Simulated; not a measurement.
# Changed inputs in constrained RPA: Tl2ReCl6 (started from the K2PtCl6 type) (Fm-3m)

Aim: hold the target of a cRPA run on Tl2ReCl6 (started from the K2PtCl6 type) (Fm-3m) and move one thing at a time.

Program: an electronic-structure code. Level of theory: constrained RPA on PBEsol, plane waves, PAW. Results are calculated unless marked as measured.

The structure was built from a prototype and need not be the compound's stable phase.

### 1. The starting structure

The structure is cubic, space group Fm-3m (No. 225). The conventional cell has a = 9.612 Å, b = 9.612 Å, c = 9.612 Å, α = 90.00°, β = 90.00°, γ = 90.00°. Tl has 12 Cl at 3.40 Å nearest. Nearest to Re lie 6 Cl at 2.32 Å. Cl has 1 Re at 2.32 Å nearest. Farther neighbours and most contacts between anions are not listed.

The structure was relaxed with PBEsol. The structure type comes from a generator and need not be one that this composition takes. The structure was generated from a model, not taken from a measurement. The runs that relaxed it are not among those shown. The program's search for lower electronic states was switched off, so nothing shows that the state found is the lowest. Spin-orbit coupling is left out unless a step names it. The default PAW set here is soft_2. Its files were made with PBE.

### 2. Base: Re t2g, bands v2 to c1, 2×2×2 mesh, medium accuracy

Constrained RPA screens the interaction with every transition except those inside the target bands, which a later many-body model would treat itself.

File input.yaml:

```yaml
crystal:
  lattice:
    - [4.80582603, 0.0, 4.80582603]
    - [4.80582603, 4.80582603, 0.0]
    - [0.0, 4.80582603, 4.80582603]
  atoms:
    - { symbol: Tl, position: [0.25, 0.25, 0.25] }
    - { symbol: Tl, position: [0.75, 0.75, 0.75] }
    - { symbol: Re, position: [0.0, 0.0, 0.0] }
    - { symbol: Cl, position: [0.2416794633, 0.2416794633, 0.7583205367] }
    - { symbol: Cl, position: [0.7583205367, 0.7583205367, 0.2416794633] }
    - { symbol: Cl, position: [0.2416794633, 0.7583205367, 0.2416794633] }
    - { symbol: Cl, position: [0.7583205367, 0.2416794633, 0.7583205367] }
    - { symbol: Cl, position: [0.7583205367, 0.2416794633, 0.2416794633] }
    - { symbol: Cl, position: [0.2416794633, 0.7583205367, 0.7583205367] }
kpoints:
  mp_grid: { grid: [4, 4, 4] }
hamiltonian:
  xc: pbesol
scf:
  occupations: { method: gaussian, width: 0.08 }
  n_extra_bands: 19
  max_iter: 150
  lower_state_search: "off"
output:
  crpa:
    kmesh: [2, 2, 2]
    target_bands: [v2, c1]
    projections: [{ species: Re, l: d, shell: 5, orbitals: [dxz, dyz, dxy] }]
  local_orbitals:
    kmesh: [4, 4, 4]
    orbitals: [{ species: Re, l: d, shell: 5, orbitals: [dxz, dyz, dxy] }]
    window: { bands: [v2, c1] }
    seedname: lo
```

Launch:

```
$ dft run input.yaml --threads 4 --pin off --max-ram 14745MiB --backend cpu --events-out ev --progress --plain --runs-dir out
```

Numbers of over 12 decimals in the logs are rounded to 6 here.

The log of the run:

```text
scf.n_extra_bands = 19 over 42 filled bands (N_el = 83.0): the run solves 61 bands
Engine: dft, aarch64-unknown-linux-gnu
Pseudopotentials: kind: paw
Pseudopotential: Tl, paw, valence charge 13, recommended cutoff 420 eV (normal), Tl.paw
Pseudopotential: Re, paw, valence charge 15, recommended cutoff 420 eV (normal), Re.paw
Pseudopotential: Cl, paw, valence charge 7, recommended cutoff 420 eV (normal), Cl.paw
Functional definition: PBEsol
  exchange = pbesol_x
  correlation = pbesol_c
Crystal: 9 atoms, lattice volume = 221.990 Å³
Basis set: ecut = 420 eV, 4285 PW (Γ)
Bands: 61, of which v1, the nominal top of the filled ones, is band 42 counted from 1 (41 counted from 0)
Symmetry: 48 space group operations
Space group: Fm-3m (ITA 225), of the structure as read, at distance tolerance 6.1e-5 Å
k-points: 8 of 64
Non-local potential: Tl, projectors of the file, l = 0: 2, l = 1: 2, l = 2: 2, l = 3: 1
Non-local potential: Re, projectors of the file, l = 0: 3, l = 1: 2, l = 2: 2, l = 3: 1
Non-local potential: Cl, projectors of the file, l = 0: 2, l = 1: 2, l = 2: 2
PAW form: soft (Blöchl's): semilocal exchange-correlation on the pseudo side does not see the compensation charge
PAW frozen core: Tl, regenerated for the run's functional, and the local potential with it (the file was generated under x = pbe(κ = 0.804, μ = 0.219515), c = pbe(β = 0.066725))
PAW frozen core: Re, regenerated for the run's functional, and the local potential with it (the file was generated under x = pbe(κ = 0.804, μ = 0.219515), c = pbe(β = 0.066725))
PAW frozen core: Cl, regenerated for the run's functional, and the local potential with it (the file was generated under x = pbe(κ = 0.804, μ = 0.219515), c = pbe(β = 0.066725))
PAW one-centre angular grid: Tl, 590 points (default); XC on 64 Gauss nodes
PAW one-centre angular grid: Re, 590 points (default); XC on 64 Gauss nodes
PAW one-centre angular grid: Cl, 110 points (default); XC on 64 Gauss nodes
Initial density: superposition of atomic densities (neutral atoms: chi_scale 0, normalization atom), corrected by the library's trained network
Initial wavefunctions: pseudopotential atomic-orbital guess
Functional: x = pbesol(κ = 0.804, μ = 0.123457), c = pbesol(β = 0.046)
SCF iter   1: F=—  HF=-39700.271983 eV  |F-HF|=—  |Δ(HF+E_count)|=         —  Δρ=5.72e-3  dr2=1.31e-1  ethr=1.77e-3  ⟨swp⟩=5.4  Hψ=1887  notcnv=0  defer=68
preconditioner: auto → LDOS  [insulator: Δε(μ)=0.088 eV  Ē_g=13.298 eV  σ=0.080 eV  W_gap=0.55  n_scr=58 (ndim 8)  ℏωp=21.6 eV  f_vac=0.013  D(μ)=10.81/eV (n_scr^D=112)  ε∞_Penn≈3.6  β→1.0]
SCF iter   2: F=—  HF=-39700.249265 eV  |F-HF|=—  |Δ(HF+E_count)|=   2.27e-2  Δρ=3.13e-3  dr2=3.98e-2  ethr=1.58e-4  ⟨swp⟩=2.4  Hψ=805  notcnv=0  defer=78
[...]
SCF iter   7: F=—  HF=-39700.242956 eV  |F-HF|=—  |Δ(HF+E_count)|=   5.47e-5  Δρ=6.73e-5  dr2=8.37e-6  ethr=2.97e-7  ⟨swp⟩=2.0  Hψ=671  notcnv=0  defer=78
SCF iter   8: F=—  HF=-39700.242955 eV  |F-HF|=—  |Δ(HF+E_count)|=   5.16e-7  Δρ=9.61e-6  dr2=1.27e-7  ethr=1.01e-8  ⟨swp⟩=2.0  Hψ=661  notcnv=0  defer=78
SCF iter   9: F=-39700.242956 eV  HF=-39700.242956 eV  |F-HF|=5.82e-10  |Δ(HF+E_count)|=   1.78e-7  Δρ=1.67e-6  dr2=4.59e-9  ethr=1.20e-10  ⟨swp⟩=11.9  Hψ=2097  notcnv=0
SCF 1 converged in 9 iterations: F = -39700.242956 eV  dr2 = 4.59e-9
[...]
NSCF: frozen V_eff on 11 k-points
NSCF: frozen V_eff on 3 k-points
[...]
cRPA screening: q 1/8
cRPA screening: q 2/8
cRPA screening: q 6/8 (q-point 4)
SCF converged after 9 iterations
Free energy (F): -39700.242956 eV
Harris-Foulkes:  -39700.242956 eV  (|F-HF|=5.82e-10)
Internal energy: -39700.206539 eV  (E = F + TS)
E sigma→0 (E₀):  -39700.224747 eV
Entropy (-TS):   -0.036417 eV (-4.046 meV/atom)
Fermi energy:    6.486321 eV
--- Per-component energies (eV) ---
  E_band       = -446.606387
  E_kinetic    = 2165.461957
  E_local      = -5406.890672  (includes V_loc(G=0)·N_el)
  E_nonlocal   = 866.665529
  E_hartree    = 1954.064207
  E_xc         = -1491.185381
  E_vxc        = -1311.494861  (∫ρ·V_xc dr)
  E_paw        = -32411.806372  (= ΣΔE_a)
  E_vpaw       = -668.476373  (= ΣTr[D̂ρ^β])
  E_aug_tail   = 0.000555  (compensation charges beyond the density's cutoff)
  E_ewald      = -5377.296746
  E_core_change = 0.780384  (= ΣΔE_core)
  E_smearing   = -0.036417  (= −TS)
  E_closure    = 0.000000  (closes the sum)
  Σ components = -39700.242956   (vs F -39700.242956, Δ=0.00e0)
--- Band table (eV; the first three rows and the last of 8) ---
  k-point 0: bands = [... 38 lower, 4.3627, 4.3627, 5.9615, 5.9615, 5.9615, 10.0556, 10.0556, 11.3077, ... 15 higher]
  k-point 1: bands = [... 38 lower, 4.1503, 4.2228, 6.1997, 6.1997, 6.2261, 9.8309, 9.8309, 10.2178, ... 15 higher]
  k-point 2: bands = [... 38 lower, 4.0084, 4.1177, 6.4002, 6.4002, 6.5461, 9.1711, 9.2933, 9.6563, ... 15 higher]
  k-point 7: bands = [... 38 lower, 4.1598, 4.1598, 6.6385, 6.6385, 6.8208, 9.0887, 9.2554, 9.4646, ... 15 higher]
--- cRPA (band scheme, projected local orbitals): target bands 41..43 (1-based), 3 Wannier function(s), 2×2×2 mesh, 86 bands' worth read of 91 solved, ecut_chi 136.0 eV, v(q+G=0) probe_charge, pair densities all_electron ---
  bands read: the sum over 86 bands ends inside a degenerate multiplet in 1 slot, whose members it reads at an even weight; the widest, k=0: bands 86 to 87 (counted from 1) at 1/2 each
  χ-basis size per q: N_G = 790..821
  window electrons = 3.0000, filled by tetrahedron_uncorrected; constrained ε̄⁻¹(q = 0, 0) head = 0.195647; min gauge Gram eig = 0.5921
  Kanamori averages over each shell's own Wannier functions (sites counted from 0, functions from 1):
    Site 2, 5D, 3 of 5 d orbitals (Wannier functions 1, 2, 3; wannier90's mr 2, 3, 5):
      screened: U = 2.4597 eV, U' = 1.9451 eV, J = 0.2165 eV
      screened, to within: U = 5.4e-3 eV, U' = 5.4e-3 eV, J = 4.7e-4 eV
      bare: V = 9.7162 eV, V' = 8.9525 eV, J = 0.3160 eV
  Hermiticity witness max|P − P†| over intra, direct and exchange elements: 9.77e-15 eV (screened), 3.71e-27 eV (bare)
  Reality witness max|Im| over intra, direct and exchange elements: 1.73e-17 eV (screened), 6.23e-17 eV (bare)
```

Run time: 20 s. Hardware: 4 threads of Arm Neoverse V2, shared host; peak memory 1 GiB; 75 s of CPU time.

The column dr2 measures how far the density is from self-consistency, as an energy; F and HF (Harris–Foulkes) agree once it is small.

This step gave:

* U: 2.460 eV
* U prime (inter-orbital): 1.945 eV
* J: 0.2165 eV
* bare V: 9.716 eV
* bare J: 0.3160 eV
* stated bound on U: 0.005316 eV
* U over bare V: 0.2532
* electrons in the window: 3.000
* head of the constrained inverse dielectric matrix: 0.1956
* least eigenvalue of the projection's overlap: 0.5921
* target functions: 3
* bands in the sums: 86
* r.m.s. miss of the model bands: 0.001884 eV
* width of the target bands: 0.8615 eV
* weight of the projected orbitals in the window: 0.6721

On the Re t2g shell, screening brings the on-site interaction from 9.7 eV down to U = 2.46 eV.

### 3. Changed: 4×4×4 mesh

input.yaml, as its differences from that of step 2:

```diff
@@ -26,9 +26,4 @@
   crpa:
-    kmesh: [2, 2, 2]
+    kmesh: [4, 4, 4]
     target_bands: [v2, c1]
     projections: [{ species: Re, l: d, shell: 5, orbitals: [dxz, dyz, dxy] }]
-  local_orbitals:
-    kmesh: [4, 4, 4]
-    orbitals: [{ species: Re, l: d, shell: 5, orbitals: [dxz, dyz, dxy] }]
-    window: { bands: [v2, c1] }
-    seedname: lo
```

The log of the run:

```text
[...]
Crystal: 9 atoms, lattice volume = 221.990 Å³
Basis set: ecut = 420 eV, 4285 PW (Γ)
Bands: 61, of which v1, the nominal top of the filled ones, is band 42 counted from 1 (41 counted from 0)
Symmetry: 48 space group operations
[...]
k-points: 8 of 64
[...]
SCF iter   1: F=—  HF=-39700.271983 eV  |F-HF|=—  |Δ(HF+E_count)|=         —  Δρ=5.72e-3  dr2=1.31e-1  ethr=1.77e-3  ⟨swp⟩=5.4  Hψ=1887  notcnv=0  defer=68
[...]
SCF iter   9: F=-39700.242956 eV  HF=-39700.242956 eV  |F-HF|=5.82e-10  |Δ(HF+E_count)|=   1.78e-7  Δρ=1.67e-6  dr2=4.59e-9  ethr=1.20e-10  ⟨swp⟩=11.9  Hψ=2097  notcnv=0
SCF 1 converged in 9 iterations: F = -39700.242956 eV  dr2 = 4.59e-9
[...]
NSCF: frozen V_eff on 8 k-points
[...]
cRPA screening: q 1/64
cRPA screening: q 2/64
cRPA screening: q 10/64 (q-point 3)
cRPA screening: q 14/64 (q-point 6)
cRPA screening: q 20/64 (q-point 7)
cRPA screening: q 44/64 (q-point 8)
cRPA screening: q 56/64 (q-point 11)
cRPA screening: q 59/64 (q-point 28)
SCF converged after 9 iterations
Free energy (F): -39700.242956 eV
[...]
Internal energy: -39700.206539 eV  (E = F + TS)
E sigma→0 (E₀):  -39700.224747 eV
Entropy (-TS):   -0.036417 eV (-4.046 meV/atom)
Fermi energy:    6.486321 eV
[...]
--- Band table (eV; the first three rows and the last of 8) ---
  k-point 0: bands = [... 38 lower, 4.3627, 4.3627, 5.9615, 5.9615, 5.9615, 10.0556, 10.0556, 11.3077, ... 15 higher]
  k-point 1: bands = [... 38 lower, 4.1503, 4.2228, 6.1997, 6.1997, 6.2261, 9.8309, 9.8309, 10.2178, ... 15 higher]
  k-point 2: bands = [... 38 lower, 4.0084, 4.1177, 6.4002, 6.4002, 6.5461, 9.1711, 9.2933, 9.6563, ... 15 higher]
  k-point 7: bands = [... 38 lower, 4.1598, 4.1598, 6.6385, 6.6385, 6.8208, 9.0887, 9.2554, 9.4646, ... 15 higher]
[...]
χ-basis size per q: N_G = 790..821
[...]
Site 2, 5D, 3 of 5 d orbitals (Wannier functions 1, 2, 3; wannier90's mr 2, 3, 5):
      screened: U = 2.4907 eV, U' = 1.9810 eV, J = 0.2150 eV
      screened, to within: U = 5.7e-3 eV, U' = 5.7e-3 eV, J = 4.9e-4 eV
      bare: V = 9.5350 eV, V' = 8.7750 eV, J = 0.3143 eV
[...]
```

Run time: 3.2 min. Hardware: 4 threads; peak memory 1.4 GiB; 12 min of CPU time.

Numbers from this step:

```yaml
u: 2.491 eV
u_prime_inter_orbital: 1.981 eV
j: 0.2150 eV
bare_v: 9.535 eV
bare_j: 0.3143 eV
stated_bound_on_u: 0.005662 eV
u_over_bare_v: 0.2612
electrons_in_the_window: 3.000
head_of_the_constrained_inverse_dielectric_matrix: 0.2291
least_eigenvalue_of_the_projection_s_overlap: 0.5921
target_functions: 3
bands_in_the_sums: 86
width_of_the_target_bands: 0.8615 eV
weight_of_the_projected_orbitals_in_the_window: 0.6721
```

On the Re t2g shell, screening brings the on-site interaction from 9.5 eV down to U = 2.49 eV.

### 4. Changed: accuracy high

input.yaml, as its differences from that of step 3:

```diff
@@ -26,4 +26,5 @@
   crpa:
-    kmesh: [4, 4, 4]
+    kmesh: [2, 2, 2]
     target_bands: [v2, c1]
     projections: [{ species: Re, l: d, shell: 5, orbitals: [dxz, dyz, dxy] }]
+    accuracy: high
```

The log of the run:

```text
[...]
Crystal: 9 atoms, lattice volume = 221.990 Å³
Basis set: ecut = 420 eV, 4285 PW (Γ)
Bands: 61, of which v1, the nominal top of the filled ones, is band 42 counted from 1 (41 counted from 0)
Symmetry: 48 space group operations
[...]
k-points: 8 of 64
[...]
k-point 7: bands = [... 38 lower, 4.1598, 4.1598, 6.6385, 6.6385, 6.8208, 9.0887, 9.2554, 9.4646, ... 15 higher]
[...]
χ-basis size per q: N_G = 790..821
[...]
Site 2, 5D, 3 of 5 d orbitals (Wannier functions 1, 2, 3; wannier90's mr 2, 3, 5):
      screened: U = 2.4608 eV, U' = 1.9459 eV, J = 0.2166 eV
      screened, to within: U = 3.0e-4 eV, U' = 3.0e-4 eV, J = 3.2e-5 eV
      bare: V = 9.7162 eV, V' = 8.9525 eV, J = 0.3160 eV
[...]
[key lines of the parts left out:]
SCF converged after 9 iterations
Free energy (F): -39700.242956 eV
Fermi energy:    6.486321 eV
```

Run time: 33 s. Hardware: 4 threads; peak memory 1.2 GiB.

This step gave:

| Property | Result |
| --- | --- |
| U | 2.461 eV |
| U prime (inter-orbital) | 1.946 eV |
| J | 0.2166 eV |
| bare V | 9.716 eV |
| bare J | 0.3160 eV |
| stated bound on U | 2.92e-4 eV |
| U over bare V | 0.2533 |
| electrons in the window | 3.000 |
| head of the constrained inverse dielectric matrix | 0.1957 |
| least eigenvalue of the projection's overlap | 0.5921 |
| target functions | 3 |
| bands in the sums | 86 |
| width of the target bands | 0.8615 eV |
| weight of the projected orbitals in the window | 0.6721 |

On the Re t2g shell, screening brings the on-site interaction from 9.7 eV down to U = 2.46 eV.

### 5. Changed: sums over states

input.yaml, as its differences from that of step 4:

```diff
@@ -29,2 +29,4 @@
     projections: [{ species: Re, l: d, shell: 5, orbitals: [dxz, dyz, dxy] }]
-    accuracy: high
+    accuracy: sum_over_states
+    n_empty_bands: 168
+    ecut_chi: 70
```

The log of the run:

```text
[...]
Crystal: 9 atoms, lattice volume = 221.990 Å³
Basis set: ecut = 420 eV, 4285 PW (Γ)
Bands: 61, of which v1, the nominal top of the filled ones, is band 42 counted from 1 (41 counted from 0)
Symmetry: 48 space group operations
[...]
k-points: 8 of 64
[...]
χ-basis size per q: N_G = 283..302
[...]
U and J over all bands: no bound (output.crpa.accuracy: sum_over_states); those below are of the sums over the bands read on the sphere of ecut_chi, with what the atoms add
[...]
Site 2, 5D, 3 of 5 d orbitals (Wannier functions 1, 2, 3; wannier90's mr 2, 3, 5):
      screened: U = 2.5061 eV, U' = 1.9481 eV, J = 0.2333 eV
      bare: V = 9.7162 eV, V' = 8.9525 eV, J = 0.3160 eV
[...]
[key lines of the parts left out:]
SCF converged after 9 iterations
Free energy (F): -39700.242956 eV
Fermi energy:    6.486321 eV
```

Wall time 8 s (4 threads); peak memory 1 GiB; 29 s of CPU time.

This variant gives U = 2.51 eV against 2.46 eV. It is a finite sum over empty states with no bound on its error and stays out of the table below.

### 6. Changed: a keyword of another program

input.yaml, as its differences from that of step 5:

```diff
@@ -29,4 +29,2 @@
     projections: [{ species: Re, l: d, shell: 5, orbitals: [dxz, dyz, dxy] }]
-    accuracy: sum_over_states
-    n_empty_bands: 168
-    ecut_chi: 70
+    LDISENTANGLED: 1
```

The log of the run:

```text
Error: YAML parse error: error: line 30 column 5: unknown field `LDISENTANGLED`, expected one of accuracy, bounded_pairs, pair_densities, n_empty_bands, n_guard_bands, ecut_chi, kmesh, target_bands, projections
  --> <input>:30:5
   |
28 |     target_bands: [v2, c1]
29 |     projections: [{ species: Re, l: d, shell: 5, orbitals: [dxz, dyz,…
30 |     LDISENTANGLED: 1
   |     ^ unknown field `LDISENTANGLED`, expected one of accuracy, bounded_pairs, pair_densities, n_empty_bands, n_guard_bands, ecut_chi, kmesh, target_bands, projections
```

Elapsed: 0.02 s, on 4 threads; peak memory 0.023 GiB.

The input was rejected at the start.

The program's message: “Error: YAML parse error: error: line 30 column 5: unknown field `LDISENTANGLED`, expected one of accuracy, bounded_pairs, pair_densities, n_empty_bands, n_guard_bands, ecut_chi, kmesh, target_bands, p …”

The fault put into this input: a keyword of another program.

[end of part 1 of 2]

[Paths, hosts, dates, memory and timing lines, banners, echoed tables and standing remarks are left out of the program output.]

[Logs are printed without paths, hosts, clocks, repeated set-up lines and the standing remarks that a program may print on its own settings, such as how far it seeks lower states.]

[Runs of the session that timed out or met a known fault of the program may be left out.]

[Hosts, paths, dates, database ids (printed as entryN), source tags and the programs' standing remarks are cut or masked in the printed files.]
